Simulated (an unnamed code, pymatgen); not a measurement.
**What cell gives these lines?**

A single-phase powder gives the lines below with neutrons of λ = 1.225 Å. Its formula is LaTi2Ni.

Calculated pattern (pymatgen): kinematic powder neutron diffraction, constant wavelength, bound coherent scattering lengths of natural elements, Lorentz factor 1/(sin² θ cos θ), nuclear scattering alone, no thermal factor. Listed are lines of intensity 2 or more between 10° and 50°.

| 2θ (°) | I |
| --- | --- |
| 15.463 | 42.1 |
| 16.509 | 3.8 |
| 18.418 | 37.0 |
| 19.834 | 38.4 |
| 22.835 | 2.2 |
| 23.284 | 5.3 |
| 23.566 | 100.0 |
| 25.246 | 12.0 |
| 28.791 | 29.8 |
| 30.423 | 13.0 |
| 31.768 | 23.9 |
| 32.419 | 6.6 |
| 33.768 | 6.1 |
| 35.606 | 10.1 |
| 36.098 | 3.1 |
| 36.103 | 16.5 |
| 37.335 | 15.5 |
| 37.540 | 19.1 |
| 39.306 | 9.5 |
| 39.469 | 20.9 |
| 40.296 | 3.8 |
| 41.422 | 3.6 |
| 42.627 | 9.1 |
| 42.640 | 6.6 |
| 43.901 | 27.6 |
| 46.582 | 4.2 |
| 47.040 | 23.6 |
| 47.511 | 6.7 |
| 48.914 | 11.5 |

Find the lattice, the cell and the symmetry.

A cell with orthorhombic axes accounts for every line: 1/d² = h²/a² + k²/b² + l²/c². Least squares over the listed lines gives 1/a² = 0.051927, 1/b² = 0.003015 and 1/c² = 0.056211 Å⁻².

| 2θ (°) | 1/d² obs | hkl | 1/d² calc |
| --- | --- | --- | --- |
| 15.463 | 0.04824 | 040 | 0.04824 |
| 16.509 | 0.05494 | 110 | 0.05494 |
| 18.418 | 0.06827 | 021 | 0.06827 |
| 19.834 | 0.07906 | 130 | 0.07906 |
| 22.835 | 0.10445 | 041 | 0.10445 |
| 23.284 | 0.10855 | 060 | 0.10854 |
| 23.566 | 0.11115 | 111 | 0.11115 |
| 25.246 | 0.12730 | 150 | 0.12730 |
| 28.791 | 0.16475 | 061 | 0.16475 |
| 30.423 | 0.18351 | 151 | 0.18351 |
| 31.768 | 0.19967 | 170 | 0.19966 |
| 32.419 | 0.20771 | 200 | 0.20771 |
| 33.768 | 0.22485 | 002 | 0.22485 |
| 35.606 | 0.24918 | 081 | 0.24917 |
| 36.098 | 0.25588 | 171 | 0.25588 |
| 36.103 | 0.25595 | 240 | 0.25595 |
| 37.335 | 0.27308 | 042 | 0.27309 |
| 37.540 | 0.27598 | 221 | 0.27598 |
| 39.306 | 0.30151 | 0 10 0 | 0.30150 |
| 39.469 | 0.30392 | 132 | 0.30391 |
| 40.296 | 0.31625 | 260 | 0.31625 |
| 41.422 | 0.33338 | 062 | 0.33339 |
| 42.627 | 0.35215 | 152 | 0.35215 |
| 42.640 | 0.35235 | 191 | 0.35236 |
| 43.901 | 0.37246 | 261 | 0.37246 |
| 46.582 | 0.41674 | 1 11 0 | 0.41675 |
| 47.040 | 0.42451 | 172 | 0.42451 |
| 47.511 | 0.43255 | 202 | 0.43255 |
| 48.914 | 0.45689 | 281 | 0.45688 |

Cell: a = 4.3884 Å, b = 18.2118 Å, c = 4.2178 Å; volume 337.1 Å³. The axes may be named in another order, which changes the symbols below.

All indices obey h+k=2n, so the lattice is C-centred (C). The space group sets no further condition on zones or rows. Absences alone leave C222, Cmm2, C2mm, Cm2m and Cmmm; intensities must choose among them. The listed lines don't settle it: they also obey conditions that the true group lacks (for one, h0l: l=2n), since the lines that break them are weak, overlapped or out of range. Groups such as Cmc2_1, C2cm, Cmcm and C222_1, each with conditions of its own, can't be excluded from this list.

In the model, 4 formula units of LaTi2Ni fill the cell, 21.1 Å³ a site, density 5.78 g/cm³.

The structure behind the pattern is LaTi₂Ni in Cmmm (no. 65):

| site | atom | x | y | z |
| --- | --- | --- | --- | --- |
| 4i | La | 0 | 0.1454 | 0 |
| 4j | Ni | 0 | 0.4281 | 1/2 |
| 4j | Ti | 0 | 0.2962 | 1/2 |
| 2d | Ti | 0 | 0 | 1/2 |
| 2b | Ti | 1/2 | 0 | 0 |

A made-up structure: cell and coordinates come from a PBE relaxation of a made-up starting structure.

What the underlying runs cost (LaTi2Ni), all on 4 threads of Arm Neoverse V2, shared host:

| program | run | level | atoms | k-mesh | cutoff | wall time |
| --- | --- | --- | --- | --- | --- | --- |
| pymatgen | neutron powder pattern | – | – | – | – | 1.1 s |
| unnamed code | cell relaxation | PBE, spin-polarised | 8 | 7×7×6 | 420 eV | 4.7 min |

[A formula made up here can match a known compound.]
